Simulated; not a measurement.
# Random rock-salt alloy of NbC and TiC (64 atoms) in motion

Aim: follow random rock-salt alloy of NbC and TiC (64 atoms) for a short time with forces from DFT, then look at structure and electrons in the last frame.

Calculated with an electronic-structure code; Kohn-Sham DFT, PBE, PAW (set soft_2), plane waves.

Report form: the programs' logs are mostly left out.

### 1. The structure

The cell holds 64 atoms: 24 Ti, 32 C and 8 Nb. Its edges and angles: a = 8.727 Å, b = 8.727 Å, c = 8.727 Å, α = 90.0°, β = 90.0°, γ = 90.0°. It derives from NbC (rock-salt) and TiC, repeated 2×2×2. Rock-salt NbC, 2 x 2 x 2 conventional cells, 24 of 32 Nb sites given to Ti at random (x = 0.750), lattice by Vegard's rule (a = 4.364 Å); not relaxed, displaced by a Gaussian of 0.02 Å.

What the set-up can't give: The host structure and its lattice constant were typed by rule, without a check against the phase diagram.

### 2. Dynamics started at 900 K

A Nosé–Hoover thermostat steers the temperature while disturbing the dynamics little. The time step is 1.0 fs.

File input.yaml:

```yaml
crystal:
  lattice:
    - [8.727, 0.0, 0.0]
    - [0.0, 8.727, 0.0]
    - [0.0, 0.0, 8.727]
  atoms:
    - { symbol: Ti, position: [0.00202, 0.99924, 0.00137] }
    - { symbol: C, position: [0.25233, 0.00287, 0.99899] }
    - { symbol: Nb, position: [0.99947, 0.25154, 0.25091] }
    - { symbol: C, position: [0.2525, 0.25116, 0.25305] }
    - { symbol: Ti, position: [0.24842, 0.00365, 0.24896] }
    - { symbol: C, position: [0.0027, 0.0028, 0.24672] }
    - { symbol: Ti, position: [0.24728, 0.25415, 0.99801] }
    - { symbol: C, position: [0.00019, 0.25351, 0.99861] }
[... 52 atom lines left out ...]
    - { symbol: Ti, position: [0.75099, 0.49882, 0.75095] }
    - { symbol: C, position: [0.50069, 0.50038, 0.74898] }
    - { symbol: Ti, position: [0.74997, 0.75804, 0.49974] }
    - { symbol: C, position: [0.50022, 0.74923, 0.50384] }
kpoints:
  mp_grid: { grid: [1, 1, 1] }
hamiltonian:
  xc: pbe
scf:
  occupations: { method: fermi_dirac, width: 0.025 }
output:
  forces: true
md:
  timestep: 1.0
  n_steps: 61
  ensemble: nvt_nose_hoover
  temperature: 900
  initial_velocities: maxwell_boltzmann
  seed: 4717
```

On the command line:

```sh
> dft run input.yaml --threads 8 --pin off --max-ram 15872MiB --backend cpu --events-out ev --progress --plain --runs-dir out
```

Run time: 1.7 min. Hardware: 8 threads of Arm Neoverse V2, shared host; peak memory 1.1 GiB; 12 min of CPU time.

The program notes that it switched symmetry off.

The trajectory, sampled:

```csv
time (fs),T (K),potential (meV/atom),conserved (meV/atom)
0.0,900,0.0,0.00
4.0,813,11.1,0.03
8.0,607,37.4,0.09
12.0,397,64.2,0.14
16.0,296,77.2,0.16
20.0,335,72.5,0.12
24.0,437,59.8,0.06
28.0,492,53.4,0.04
33.0,435,61.4,0.08
37.0,370,70.4,0.13
41.0,384,69.2,0.14
45.0,492,56.4,0.10
49.0,628,40.2,0.06
53.0,711,31.1,0.04
57.0,697,34.5,0.05
61.0,602,48.0,0.09
```

Mean square displacement from the first frame to the last: Ti 0.013 Å², C 0.015 Å², Nb 0.014 Å².

Table of mean square displacement by time lag:

```csv
time lag (fs),C (Å²),Nb (Å²),Ti (Å²)
1.0,1.1e-4,1.4e-5,2.8e-5
2.0,4.4e-4,5.3e-5,1.1e-4
3.0,9.7e-4,1.2e-4,2.4e-4
4.0,0.00170,2.1e-4,4.3e-4
7.0,0.00492,6.1e-4,0.00126
8.0,0.00627,7.9e-4,0.00162
9.0,0.00773,9.9e-4,0.00202
11.0,0.0109,0.00142,0.00291
12.0,0.0125,0.00166,0.00339
13.0,0.0142,0.00192,0.00390
14.0,0.0159,0.00218,0.00442
17.0,0.0208,0.00302,0.00608
18.0,0.0223,0.00332,0.00664
19.0,0.0238,0.00361,0.00721
21.0,0.0264,0.00421,0.00833
22.0,0.0276,0.00452,0.00888
23.0,0.0287,0.00482,0.00942
24.0,0.0297,0.00512,0.00995
27.0,0.0321,0.00600,0.0114
28.0,0.0326,0.00628,0.0119
29.0,0.0331,0.00656,0.0123
31.0,0.0336,0.00711,0.0130
```

Over the second half of 61 fs the temperature averages 537 K, rising from about 418 to 670 K (means over the first and last quarter of that half). The conserved energy stays within 0.16 meV/atom, peak to peak. From first frame to last C has the largest mean square displacement, 0.015 Å² at the end; the farthest move is 0.27 Å. The mean temperature of 537 K lies well off the 900 K of the input, so the thermostat hasn't yet brought the run to equilibrium. The run spans 0.06 ps, too short for its means to be equilibrium values.

### 3. Distances and neighbours late in the run

The g(r) is a mean over the second half; what follows it is taken at the last frame.

Density 5.69 g/cm³, 10.39 Å³ an atom.

Mean of 17 frames. Pair distribution functions g(r), in bins of 0.2 Å:

```csv
r (Å),total,C-C,C-Ti,C-Nb,Ti-Ti,Ti-Nb,Nb-Nb
1.90,0.07,0.00,0.14,0.11,0.00,0.00,0.00
2.10,3.11,0.00,6.34,5.84,0.00,0.00,0.00
2.30,2.01,0.00,3.94,4.27,0.00,0.00,0.00
2.50,0.03,0.00,0.06,0.07,0.00,0.00,0.00
2.70,0.00,0.01,0.00,0.00,0.00,0.00,0.00
2.90,0.84,1.75,0.00,0.00,1.91,1.42,0.17
3.10,3.94,7.79,0.00,0.00,7.75,8.23,8.45
3.30,0.42,0.88,0.00,0.00,0.70,0.98,0.84
3.50,0.04,0.00,0.05,0.19,0.03,0.00,0.00
3.70,1.38,0.00,2.87,2.46,0.00,0.00,0.00
3.90,0.88,0.00,1.69,1.97,0.00,0.00,0.00
4.10,0.05,0.09,0.03,0.02,0.03,0.14,0.00
4.30,0.83,1.68,0.00,0.00,1.56,1.95,0.46
4.50,0.44,0.83,0.01,0.03,0.81,1.09,0.41
4.70,0.75,0.00,1.47,1.60,0.00,0.00,0.00
4.90,3.06,0.00,6.16,5.96,0.00,0.00,0.00
5.10,0.55,0.34,0.69,0.76,0.37,0.50,0.51
5.30,2.42,4.96,0.00,0.00,4.67,4.94,3.66
5.50,0.86,1.63,0.00,0.00,1.77,1.85,1.63
5.70,0.01,0.01,0.00,0.00,0.01,0.04,0.00
5.90,0.04,0.08,0.00,0.00,0.07,0.03,0.31
6.10,0.80,1.59,0.00,0.00,1.73,1.30,2.33
6.30,0.59,0.92,0.25,0.27,1.00,0.69,1.70
6.50,2.02,0.02,4.04,4.01,0.01,0.00,0.00
6.70,1.03,0.55,1.50,1.49,0.55,0.66,0.32
6.90,1.57,3.10,0.02,0.03,3.06,3.23,3.25
7.10,0.90,0.51,1.32,1.33,0.50,0.41,0.25
7.30,1.19,0.04,2.34,2.34,0.01,0.08,0.00
```

Bonds by pair of elements; cutoffs follow the first minimum of g(r), held within bounds set by covalent radii, and pairs that aren't listed don't count as bonded:

```csv
pair A-B,cutoff (Å),bonds,mean length (Å),spread (Å),shortest (Å),B about A,A about B
C-Ti,2.76,144,2.18,0.084,1.97,4.5,6
C-Nb,2.81,48,2.21,0.087,1.99,1.5,6
```

How many atoms have how many bonded neighbours:

```csv
element,mean,6
C,6,32
Nb,6,8
Ti,6,24
```

Bond angles (no mean is given where the spread exceeds 20°):

```csv
angle,count,mean (°),spread (°)
C-Ti-C,360,-,-
Ti-C-Ti,264,-,-
Nb-C-Ti,192,-,-
C-Nb-C,120,-,-
Nb-C-Nb,24,-,-
```

First main peaks of g(r), for some of the pairs, lie near 3.08 Å (C-C), 2.17 Å (C-Ti), 2.18 Å (C-Nb), 3.07 Å (Ti-Ti), 3.11 Å (Ti-Nb) and 3.10 Å (Nb-Nb). By these cutoffs all C atoms have 6, all Nb atoms have 6 and all Ti atoms have 6 bonded neighbours.

### 4. Single point at the last frame

The last frame is solved again with fuller output, to read the electronic structure of a thermally displaced geometry.

File input.yaml:

```yaml
crystal:
  lattice:
    - [8.727, 0.0, 0.0]
    - [0.0, 8.727, 0.0]
    - [0.0, 0.0, 8.727]
  atoms:
    - { symbol: Ti, position: [0.00362, 0.99901, 0.98761] }
    - { symbol: C, position: [0.25105, 0.00678, 0.00071] }
    - { symbol: Nb, position: [0.99919, 0.26282, 0.25789] }
    - { symbol: C, position: [0.23449, 0.23861, 0.24895] }
    [... 54 atom lines left out ...]
    - { symbol: Ti, position: [0.50525, 0.75875, 0.73813] }
    - { symbol: C, position: [0.75895, 0.7462, 0.75915] }
    - { symbol: Ti, position: [0.75116, 0.49582, 0.74857] }
    - { symbol: C, position: [0.50623, 0.49905, 0.74956] }
    - { symbol: Ti, position: [0.74929, 0.74006, 0.49607] }
    - { symbol: C, position: [0.50286, 0.75181, 0.50329] }
kpoints:
  mp_grid: { grid: [2, 2, 2] }
hamiltonian:
  xc: pbe
scf:
  occupations: { method: fermi_dirac, width: 0.025 }
output:
  forces: true
  stress: true
  populations: true
  dos:
    method: { smearing: { sigma: 0.1 } }
    de: 0.1
    projected: { site_lists: { C: [C], Nb: [Nb], Ti: [Ti] } }
  eigenvalues: true
  write_density: true
  write_potential: true
  volumetric_format: npy
  elf: true
```

It took 41 s on 8 threads; peak memory 7.7 GiB.

The run gave:

| Property | Result |
| --- | --- |
| free energy | -104485.5660 eV |
| free energy per atom | -1632.5870 eV/atom |
| SCF cycles | 8 |
| pressure | 4.917 GPa |
| r.m.s. force component | 0.996 eV/Å |
| longest force | 3.059 eV/Å |
| Fermi energy | 16.26 eV |
| levels partly filled by over 2 per cent | 18 |
| spilling of the projection | 0.002993 |

Length of the force by element:

```csv
element,coordination,atoms,mean length of the force (eV/Å),spread,least,most
C,all,32,1.56,0.736,0.373,3.06
Nb,all,8,1.82,0.574,1.16,2.84
Ti,all,24,1.56,0.583,0.655,2.52
```

Löwdin charges by element (they lack the spilled electrons, 0.024 e an atom on average):

```csv
element,coordination,atoms,mean charge (e),spread,least,most
C,all,32,-0.744,0.0265,-0.797,-0.701
Nb,all,8,0.661,0.0161,0.636,0.685
Ti,all,24,0.837,0.0089,0.821,0.858
```

Charge against the make-up of the first shell:

```csv
Nb neighbours of C,atoms,mean charge (e)
0,4,-0.788
1,12,-0.758
2,12,-0.73
3,4,-0.703
```

States in the cell by windows of 1 eV, zero at the Fermi level; the larger projections on atomic orbitals stand beside the total:

```csv
from (eV),to (eV),total,Ti d,C p,Nb d,C s
-18,-14,0.0,0.0,0.0,0.0,0.0
-14,-13,0.2,0.0,0.0,0.0,0.1
-13,-12,4.5,0.0,0.1,0.0,1.8
-12,-11,14.8,1.0,0.4,1.4,7.7
-11,-10,38.2,5.6,0.6,3.3,24.6
-10,-9,6.3,0.7,0.1,0.2,4.9
-9,-7,0.0,0.0,0.0,0.0,0.0
-7,-6,6.0,1.1,2.7,1.1,0.2
-6,-5,26.2,4.8,13.0,4.6,0.7
-5,-4,37.7,7.2,21.2,6.0,0.7
-4,-3,66.1,21.6,33.4,8.3,0.8
-3,-2,44.2,17.1,21.8,3.8,0.6
-2,-1,11.3,4.0,5.7,1.4,0.0
-1,0,9.3,4.1,3.6,1.5,0.0
0,1,31.5,17.4,7.5,5.4,0.4
1,2,45.2,32.4,5.2,6.5,0.5
```

The stored curve holds about 265 of the 520 electrons; the rest, give or take the few that broadening carries across the Fermi level, lie in deeper levels below its range.

The levels nearest the highest filled one (over half full), pooled over k-points and spins:

```csv
level less the highest filled one (eV),occupation
-0.0602,1.86
-0.0524,1.81
-0.021,1.46
-0.0096,1.26
-0.0069,1.21
0,1.07
0.0044,0.985
0.0296,0.524
0.0325,0.48
0.0353,0.44
0.0432,0.342
0.0549,0.228
```

Valence density in the ac plane at fractional y = 0.243, with atoms of Nb and C and Ti within 0.2 Å of it. It is the smooth field of the valence electrons, not physical close to the nuclei.

Values in units of 1e0 e/Å³, 13 rows by 16 columns, each cell a mean:
```
1.4 0.8 0.7 3.9 4.6 1.0 0.7 1.4 1.1 0.5 0.9 3.3 3.7 1.2 0.5 1.0
0.6 0.3 0.3 0.5 0.5 0.3 0.3 0.7 0.8 0.4 0.3 0.6 0.7 0.4 0.3 0.5
4.8 0.9 0.7 1.4 1.2 0.5 0.6 3.0 4.0 1.7 0.5 1.1 1.4 0.8 0.9 4.7
6.2 1.2 0.8 1.5 1.3 0.6 0.8 3.7 4.6 2.1 0.6 1.3 1.6 0.9 1.2 6.1
0.9 0.3 0.4 0.7 0.7 0.3 0.3 0.8 1.2 0.5 0.3 0.5 0.7 0.4 0.3 0.8
1.2 0.6 0.8 3.0 3.3 1.0 0.4 0.8 0.9 0.5 0.4 2.6 4.3 1.2 0.5 1.0
1.6 0.9 1.3 4.5 4.7 1.8 0.6 1.4 1.6 0.8 0.7 5.3 8.2 2.5 0.7 1.5
0.8 0.5 0.4 1.4 1.6 0.5 0.4 0.8 0.9 0.4 0.3 1.0 1.6 0.5 0.4 0.7
2.3 0.8 0.5 0.8 0.8 0.3 0.2 0.9 1.4 0.4 0.4 0.8 0.8 0.4 0.5 1.9
4.8 2.1 0.9 1.6 1.5 0.6 0.7 5.3 7.6 2.0 0.7 1.5 1.6 0.8 1.1 4.3
2.3 0.8 0.6 1.0 1.0 0.4 0.4 2.8 4.3 1.1 0.5 1.0 1.0 0.5 0.5 1.8
0.6 0.4 0.3 1.0 1.1 0.3 0.3 0.6 0.5 0.3 0.4 1.1 1.3 0.5 0.3 0.5
1.6 1.0 1.1 6.1 7.1 1.6 0.8 1.5 1.2 0.5 1.2 4.3 4.5 1.7 0.5 1.2
```
Columns run along a (8.7 Å), rows up along c (8.7 Å). Atoms in or near the plane, at fractional coordinates: Nb at (0.00, 0.26), C at (0.23, 0.25), Ti at (0.24, 0.00), C at (0.01, 0.00), Ti at (0.99, 0.75), C at (0.23, 0.75), Nb at (0.24, 0.51), C at (0.00, 0.50), Ti at (0.50, 0.24), C at (0.74, 0.25), Nb at (0.74, 0.00), C at (0.48, 0.99), Nb at (0.50, 0.75), C at (0.76, 0.75) and more.

ELF in the ac plane at fractional y = 0.243, with atoms of Nb and C and Ti within 0.2 Å of it. It is the smooth field of the valence electrons, not physical close to the nuclei.

Ten even steps from '0' (0.07) to '9' (0.80), each cell a mean:
```
378355462784695388794497
997115621699984148862389
553223211455432223322234
311488873124541367775113
651698895159884388797247
273781386287386385167362
462795696278695397388364
621699985137872389997226
322344432223321244443222
885136641366664113421378
796278883489897237662498
077485395495288264054493
597388794495288246463497
886237851499997214641489
432223321356653222322234
641478764112310378885126
884598896126751598796278
485681297265263593187386
884694597165263596597278
752599995126751489986136
322344432212211234433212
775113411477653135641367
798246652698994279883388
068362173783595395395495
```
Columns run along a (8.7 Å), rows up along c (8.7 Å). Atoms in or near the plane, at fractional coordinates: Nb at (0.00, 0.26), C at (0.23, 0.25), Ti at (0.24, 0.00), C at (0.01, 0.00), Ti at (0.99, 0.75), C at (0.23, 0.75), Nb at (0.24, 0.51), C at (0.00, 0.50), Ti at (0.50, 0.24), C at (0.74, 0.25), Nb at (0.74, 0.00), C at (0.48, 0.99), Nb at (0.50, 0.75), C at (0.76, 0.75) and more.

Mean Löwdin charges: C -0.74, Nb +0.66, Ti +0.84 e. The charge on C changes by +0.028 e for each Nb neighbour that takes the place of another kind, on average. Within 0.4 eV of the Fermi level the largest share is Ti d (52 % of the projected weight).

Local excerpt of 10 atoms (numbers count through the whole input) about C40, which bears the longest force; x, y, z are measured from there.

```csv
atom,x,y,z,distance (Å),bonds,Löwdin charge (e),Fx,Fy,Fz (eV/Å)
C40,0.00,0.00,0.00,0.00,6,-0.72,2.66,-1.39,0.61
Ti7,-2.02,-0.23,0.08,2.04,6,0.83,-0.23,1.85,-0.92
Ti49,0.19,2.11,0.06,2.12,6,0.84,0.47,0.19,-0.45
Ti35,0.23,-0.06,2.14,2.16,6,0.84,-1.04,-1.43,1.08
Nb43,0.25,-0.07,-2.14,2.16,6,0.66,-1.04,-1.30,-0.23
Ti33,0.15,-2.28,-0.03,2.29,6,0.83,0.39,0.34,0.89
Nb39,2.34,-0.25,0.07,2.36,6,0.64,0.66,2.41,-0.33
C18,-1.90,2.04,0.03,2.78,6,-0.74,-1.02,0.63,0.47
C62,0.26,2.05,-2.13,2.97,6,-0.73,-0.29,0.61,0.00
C2,-1.96,-2.25,0.06,2.99,6,-0.75,-0.51,-0.80,-0.75
```

The column of bonds counts only the pairs C-Ti within 2.76 Å, C-Nb within 2.81 Å; other neighbours, such as metal atoms beside each other in a compound, aren't counted, and periodic images can show an atom twice.

### 5. Another try, on a changed input

The input is spoilt on purpose; the run shows how that looks.

This step: Kohn-Sham DFT, PBE+U, PAW (set soft_2), plane waves.

input.yaml, the sections that differ from step 4:

```yaml
hamiltonian:
  xc: pbe
  hubbard: { sites: [{ species: Nb, l: d, u_eff: -5.0 }] }
scf:
  occupations: { method: fermi_dirac, width: 0.025 }
  max_iter: 75
output:
  forces: true
# crystal, kpoints: as in step 4
```

Run time: 37 s. Hardware: 8 threads; peak memory 8.5 GiB.

The SCF closed, but on a changed input, so its numbers are not taken as the system's.

The fault in the input: a negative U (hamiltonian.hubbard = {"sites": [{"species": "Nb", "l": "d", "u_eff": -5.0}]}). The fix is to take out hamiltonian.hubbard.

Against the single point at the last frame:

```
r.m.s. difference of force components : 32.79 meV/Å
longest difference of force vectors   : 116.3 meV/Å
force difference over r.m.s. force    : 3.292 %
```

### 6. Other settings

Changed here: hamiltonian.hubbard.double_counting = "fll", hamiltonian.hubbard.sites = [{"species": "Ti", "l": "d", "u_eff": 2.0}], hamiltonian.pseudopotentials.accuracy = "standard", hamiltonian.pseudopotentials.kind = "nc", scf.mixing.algorithm = "anderson" and scf.mixing.beta = 0.2.

This step: Kohn-Sham DFT, PBE+U, norm-conserving pseudopotentials, plane waves.

input.yaml, the sections that differ from step 5:

```yaml
hamiltonian:
  xc: pbe
  hubbard: { sites: [{ species: Ti, l: d, u_eff: 2.0 }], double_counting: fll }
  pseudopotentials: { kind: nc, accuracy: standard }
scf:
  occupations: { method: fermi_dirac, width: 0.025 }
  mixing: { algorithm: anderson, beta: 0.2 }
output:
  forces: true
  stress: true
  populations: true
  dos:
    method: { smearing: { sigma: 0.15 } }
    de: 0.1
    projected: { site_lists: { C: [C], Nb: [Nb], Ti: [Ti] } }
  eigenvalues: true
# crystal, kpoints: as in step 5
```

Run time: 4 min. Hardware: 8 threads; peak memory 13 GiB.

The program notes that it cut back its work space to fit the memory limit. Further notices: filled band counts differ across k points.

Geometry and reference: those of the single point at the last frame.

Forces differ from those of the single point at the last frame by 39 meV/Å r.m.s., 4.0 % of their size; the pressure by +2.2 GPa. It took 4 min and 18 cycles; the reference's time can't be set against it, since the two runs asked for unlike analyses.

### 7. All settings compared

Differences are against the single point at the last frame (Kohn-Sham DFT, PBE, PAW (set soft_2), plane waves), whose r.m.s. force component is 0.996 eV/Å. Times are for 8 threads of Arm Neoverse V2, shared host. The reference's time includes ELF and grids, which some other runs skip.

```csv
run,"Δ force, r.m.s. (meV/Å)",share of r.m.s. force (%),Δ pressure (GPa),cycles,time,host memory (GiB)
reference,-,-,-,8,41 s,7.7
"hamiltonian.hubbard.double_counting = "fll", hamiltonian.hubbard.sites = [{"species": "Ti", "l": "d", "u_eff": 2.0}], hamiltonian.pseudopotentials.accuracy = "standard", hamiltonian.pseudopotentials.kind = "nc", scf.mixing.algorithm = "anderson" and scf.mixing.beta = 0.2",39.5,3.96,2.25,18,4 min,13
```

### 8. Results

| Quantity | Value |
| --- | --- |
| mean temperature, second half | 537.3 K |
| temperature swing, second half | 130.5 K |
| slope of the conserved energy against time, by least squares | -0.0285 meV/atom/ps |
| free energy per atom | -1632.5870 eV/atom |
| density | 5.687 g/cm³ |
| pressure | 4.917 GPa |
| r.m.s. force component | 0.996 eV/Å |
| wall time of the 4 DFT runs | 6.9 min |

In words: Over the second half of 61 fs the temperature averages 537 K, rising from about 418 to 670 K (means over the first and last quarter of that half). The conserved energy stays within 0.16 meV/atom, peak to peak. The mean temperature of 537 K lies well off the 900 K of the input, so the thermostat hasn't yet brought the run to equilibrium. The run spans 0.06 ps, too short for its means to be equilibrium values. By these cutoffs all C atoms have 6, all Nb atoms have 6 and all Ti atoms have 6 bonded neighbours. 18 levels are partly filled, by over 2 % (on the run's k-points): no clear gap opens at this level.

What to keep in mind: The dynamics ran on a 1×1×1 mesh and the single point on 2×2×2, so their forces and energies differ by that too. The pressure of 4.9 GPa is that of one thermal frame at a volume set beforehand, without the kinetic term.

[Logs are printed without paths, hosts, clocks, repeated set-up lines and the standing remarks that a program may print on its own settings, such as how far it seeks lower states.]

[Hosts, paths, dates, database ids (printed as entryN), source tags and the programs' standing remarks are cut or masked in the printed files.]
